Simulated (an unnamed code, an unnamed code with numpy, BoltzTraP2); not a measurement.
# Carriers in LuGaP2 (invented, CuAu-ordered zincblende type), part 4 of 4

Aim: where do the bands of LuGaP2 (invented, CuAu-ordered zincblende type) have their extrema, how heavy are electrons and holes, and what Seebeck coefficient follows?

unnamed code; DFT PBEsol, scalar-relativistic, plane waves, PAW.

So far, gap on the ground-state mesh (eV): step 2 (a first look on a coarse mesh) 0.379; step 3 (relaxing cell and atoms, k-mesh 6×6×4) 0.281; step 4 (relaxing cell and atoms, k-mesh 10×10×6, smearing width 0.01 eV) 0.227; step 7 (k-mesh 10×10×6, smearing width 0.01 eV, other band count) 0.227.

### Step 9. The same bands in BoltzTraP2

A public code on the same bands checks the own sums.

This step: DFT PBEsol, scalar-relativistic, plane waves, PAW; rigid bands, constant relaxation time (BoltzTraP2 26.3.1).

Run with:

```sh
> btp2 -vv -n 2 interpolate -m 5 -e -0.1 -E 0.1 boltztrap.boltztrap
> btp2 -vv -n 2 integrate interpolation.bt2 200:900:200
```

Numbers of over 12 decimals in the logs are rounded to 6 here.

Output:

```text
[... loader messages cut ...]
INFO    │ successfully loaded a VASP calculation
INFO    │ Fermi energy: 0.280358
INFO    │ Number of independent second-order linear response tensors: 2
INFO    │ Nvalence (before BANDANA) = 48.0
INFO    │ BANDANA output
INFO    │ 19 0.138199 0.216080 True
INFO    │ 20 0.163386 0.232433 True
INFO    │ 21 0.191977 0.239064 True
INFO    │ 22 0.204612 0.276174 True
INFO    │ 23 0.213061 0.276174 True
INFO    │ 24 0.284531 0.361903 True
INFO    │ 25 0.323957 0.389063 True
INFO    │ 26 0.342792 0.419790 True
INFO    │ Nvalence (after BANDANA chops off low and high lying bands) = 10.0
INFO    │ there are 216 irreducible k points in the input
INFO    │ 1080 irreducible k points have been requested
INFO    │ 16 unique rotations
INFO    │ 17280 total k points in the sphere
INFO    │ 1307 irreducible k points have been generated
INFO    │ the interpolation took 0.111 s
INFO    │ about to save the results to <dir>
INFO    │ saving the results took 0.0421 s
INFO    │ successfully loaded a BT2 calculation
INFO    │ Fermi energy: 0.280358
INFO    │ sucessfully loaded interpolation.bt2
INFO    │ rebuilding the bands took 0.184 s
INFO    │ computing the DOS took 0.068 s
INFO    │ smoothing the DOS took 0.000425 s
INFO    │ Temperatures: [200. 400. 600. 800.]
INFO    │ Fermi level from DFT: 0.280358
INFO    │ Refined Fermi level: 0.280488
INFO    │ Intrinsic chemical potential for each T: [0.28048804 0.28169291 0.28244128 0.2832541 ]
INFO    │ Chemical potentials: [0.1615954  0.16191202 0.16222865 0.16254527 0.1628619  0.16317852
INFO    │  ...
INFO    │ computing the FD moments took 0.179 s
INFO    │ trace output file: interpolation.trace
INFO    │ conductivity/seebeck output file: interpolation.condtens
INFO    │ Hall coefficient output file: interpolation.halltens
INFO    │ JSON output file: interpolation.btj
```

Run time: 2.9 s. Hardware: 2 threads of AMD EPYC 9R45, shared host; peak memory 0.72 GiB.

Resolved: 1.6 or more steps of the interpolation mesh to the thermal or Fermi wavevector, and some 400 points in the thermal shell; interpolated between the rows of .condtens and .halltens to the stated doping; y agrees with x. Transport, by row, the first 40 of 48 rows:

```csv
T (K),"doping (cm^-3, + holes)",mu - E_VBM (eV),S x (uV/K),S z (uV/K),sigma/tau x (1/(Ω m s)),sigma/tau z (1/(Ω m s)),kappa_e/tau x (W/(m K s)),kappa_e/tau z (W/(m K s)),"R_H xyz, B along z (cm³/C)",resolved by the mesh
200,-1.00e21,0.8694,-21.2,-37.3,4.67e19,4.62e19,2.48e14,3.43e14,-0.00696,no
200,-3.00e20,0.5666,-41.7,7.4,1.42e19,3.37e19,6.56e13,1.41e14,-0.0253,no
200,-1.00e20,0.3995,-39.8,-14.2,4.20e18,1.39e19,2.14e13,5.12e13,-0.0642,no
200,-3.00e19,0.3035,-89,-74.4,1.28e18,3.34e18,5.66e12,2.09e13,-0.211,no
200,-1.00e19,0.2582,-156,-138,4.20e17,1.55e18,1.80e12,4.22e12,-0.64,no
200,-1.00e18,0.205,-322.7,-377.6,4.50e16,1.22e17,1.86e11,2.41e11,-6.02,no
200,1.00e18,0.0595,524.5,511,2.00e16,3.75e16,7.88e10,1.60e11,12.4,yes
200,1.00e19,0.0179,327.1,316.6,2.04e17,3.76e17,7.55e11,1.46e12,1.23,yes
200,3.00e19,-0.0051,233.6,227.3,6.30e17,1.14e18,2.40e12,4.48e12,0.4,yes
200,1.00e20,-0.0388,141.7,139.8,2.16e18,3.82e18,8.84e12,1.55e13,0.113,no
200,3.00e20,-0.0883,71.8,76.8,6.43e18,1.10e19,2.72e13,4.91e13,0.037,no
200,1.00e21,-0.1918,34.3,32.7,1.94e19,3.39e19,9.09e13,1.57e14,0.0104,no
400,-1.00e21,0.8646,-31.6,-47.9,4.82e19,6.19e19,4.71e14,7.90e14,-0.00624,yes
400,-3.00e20,0.5627,-58.3,-25,1.41e19,3.07e19,1.35e14,2.68e14,-0.0257,no
400,-1.00e20,0.3946,-87.9,-64.6,4.36e18,1.21e19,4.10e13,1.03e14,-0.064,no
400,-3.00e19,0.2916,-154.7,-148.8,1.30e18,3.78e18,1.12e13,3.14e13,-0.21,no
400,-1.00e19,0.234,-230.3,-222,4.36e17,1.34e18,4.47e12,1.17e13,-0.615,no
400,-1.00e18,0.165,-204,-265.9,9.19e16,2.61e17,6.06e12,1.19e13,-1.99,no
400,1.00e18,0.1351,86.3,-45.9,7.10e16,1.68e17,7.60e12,1.71e13,-2.22e-4,no
400,1.00e19,0.0744,381.4,359.8,2.18e17,3.93e17,3.91e12,9.67e12,1.03,yes
400,3.00e19,0.0344,313.6,308.9,6.30e17,1.12e18,5.42e12,1.05e13,0.374,yes
400,1.00e20,-0.0158,217.5,215.8,2.09e18,3.67e18,1.62e13,2.84e13,0.112,yes
400,3.00e20,-0.0767,137.2,136.6,6.12e18,1.07e19,5.08e13,8.64e13,0.0368,yes
400,1.00e21,-0.1864,75.6,70.2,1.91e19,3.29e19,1.77e14,2.87e14,0.0101,yes
600,-1.00e21,0.8581,-44.1,-41.1,4.80e19,6.84e19,6.94e14,1.08e15,-0.0061,yes
600,-3.00e20,0.5558,-81.9,-55.2,1.42e19,2.93e19,2.02e14,4.04e14,-0.0255,no
600,-1.00e20,0.3842,-126.6,-104.5,4.43e18,1.15e19,6.34e13,1.46e14,-0.0665,no
600,-3.00e19,0.2724,-191.5,-180.6,1.36e18,3.85e18,2.61e13,5.67e13,-0.2,yes
600,-1.00e19,0.2125,-191.5,-207.5,6.17e17,1.72e18,3.01e13,5.74e13,-0.373,no
600,-1.00e18,0.176,-89.1,-153.7,4.20e17,1.09e18,4.01e13,7.74e13,-0.325,no
600,1.00e18,0.1663,-40.5,-119.9,3.96e17,9.92e17,4.23e13,8.36e13,-0.25,no
600,1.00e19,0.132,159.4,61.7,4.07e17,8.73e17,4.21e13,9.44e13,0.125,yes
600,3.00e19,0.0856,297.6,254.9,6.94e17,1.28e18,2.98e13,7.16e13,0.261,yes
600,1.00e20,0.0187,263.3,254.8,2.04e18,3.57e18,3.06e13,5.78e13,0.106,yes
600,3.00e20,-0.0563,184.6,179.2,5.94e18,1.03e19,7.43e13,1.21e14,0.0356,yes
600,1.00e21,-0.1745,110.6,100.9,1.87e19,3.15e19,2.47e14,3.83e14,0.00986,yes
800,-1.00e21,0.8498,-58.8,-45.3,4.76e19,6.96e19,9.24e14,1.35e15,-0.006,yes
800,-3.00e20,0.5456,-104.4,-77.7,1.42e19,2.86e19,2.68e14,5.11e14,-0.0249,yes
800,-1.00e20,0.3699,-156.1,-131.2,4.58e18,1.13e19,9.99e13,2.03e14,-0.067,no
800,-3.00e19,0.259,-174.8,-172.1,1.74e18,4.52e18,8.76e13,1.58e14,-0.148,yes
```

Where its mesh resolves the carriers it lies within 4 µV/K of the own sums, in the mean over directions.

### Step 10. Transport again, with the gap or the interpolation changed

Another number of star functions tests whether the interpolation has settled.

This step: DFT PBEsol, scalar-relativistic, plane waves, PAW (unnamed code with numpy post-processing).

Mean of the diagonal. The Seebeck coefficient by n-type doping:

```csv
n-type doping (cm^-3),300 K (μV/K),600 K (μV/K),900 K (μV/K)
1.0e17,-228,-90.7,-78.7
1.0e18,-356,-108,-82.4
3.0e18,-291,-140,-90.3
1.0e19,-198,-197,-115
3.0e19,-122,-187,-157
1.0e20,-62.2,-120,-157
3.0e20,-39.4,-74.4,-106
1.0e21,-19.2,-39.2,-60.3
```

Mean of the diagonal. Table of Seebeck coefficient by p-type doping:

| p-type doping (cm^-3) | 300 K (μV/K) | 600 K (μV/K) | 900 K (μV/K) |
| --- | --- | --- | --- |
| 1.0e17 | -73.2 | -86.8 | -77.9 |
| 1.0e18 | 410 | -68.4 | -74.2 |
| 3.0e18 | 450 | -24.5 | -65.6 |
| 1.0e19 | 367 | 125 | -33.7 |
| 3.0e19 | 277 | 283 | 60.9 |
| 1.0e20 | 182 | 260 | 223 |
| 3.0e20 | 109 | 183 | 223 |
| 1.0e21 | 56.7 | 108 | 149 |

The hot, lightly doped rows show conduction by both carriers. Its onset is set by the gap, which a semilocal level does not get right.

Settings: bands on 14×14×10 points, 3169 star functions (12 a point), sums on 112×112×72; no shift of the gap.

For p-type 1e18 cm⁻³ at 900 K the Seebeck coefficient goes from -74 to -74 µV/K.

### Step 11. Results

```json
{
 "gap": "0.227 eV, indirect",
 "valence-band maximum": "Z",
 "conduction-band minimum": "M",
 "electron masses (mₑ)": "0.197, 0.651, 0.651",
 "hole masses along [100], from the top branch down (mₑ)": "2.93, 0.347",
 "hole masses along [001], from the top branch down (mₑ)": "0.721, 0.721",
 "Seebeck coefficient at 300 K, n-type 1e19 cm⁻³ (x, y, z)": "-200, -200, -194 µV/K",
 "Seebeck coefficient at 300 K, p-type 1e19 cm⁻³ (x, y, z)": "368, 368, 366 µV/K"
}
```

**Reading.** LuGaP2 (invented, CuAu-ordered zincblende type) has an indirect gap of 0.23 eV at this level, from Z to M. The conduction valley is strongly anisotropic: its heaviest mass is 3.3 times its lightest. The valence top is 2-fold degenerate, so holes have several branches whose masses depend on direction. At 1e20 cm⁻³ and 300 K the power factor over τ is larger for holes, by a factor of 3.5; equal relaxation times are assumed, which favours heavy bands. At low doping and high temperature, carriers excited across this gap cut the Seebeck coefficient and raise the Lorenz number. BoltzTraP2 and the finer own interpolation differ by 1 µV/K in the median over 7 shared points, 4 at most. Semilocal functionals usually give gaps that are too small, and light masses that are too light along with them. Spin–orbit coupling is left out, which can shift and split bands of the heavier elements. The structure was built on a prototype and is not known to exist; its stability against other structures was not tested.

[Launcher and loader lines and one remark on files are left out of these logs.]

[Logs are printed without paths, hosts, clocks, repeated set-up lines and the standing remarks that a program may print on its own settings, such as how far it seeks lower states.]

[Hosts, paths, dates, database ids (printed as entryN), source tags and the programs' standing remarks are cut or masked in the printed files.]
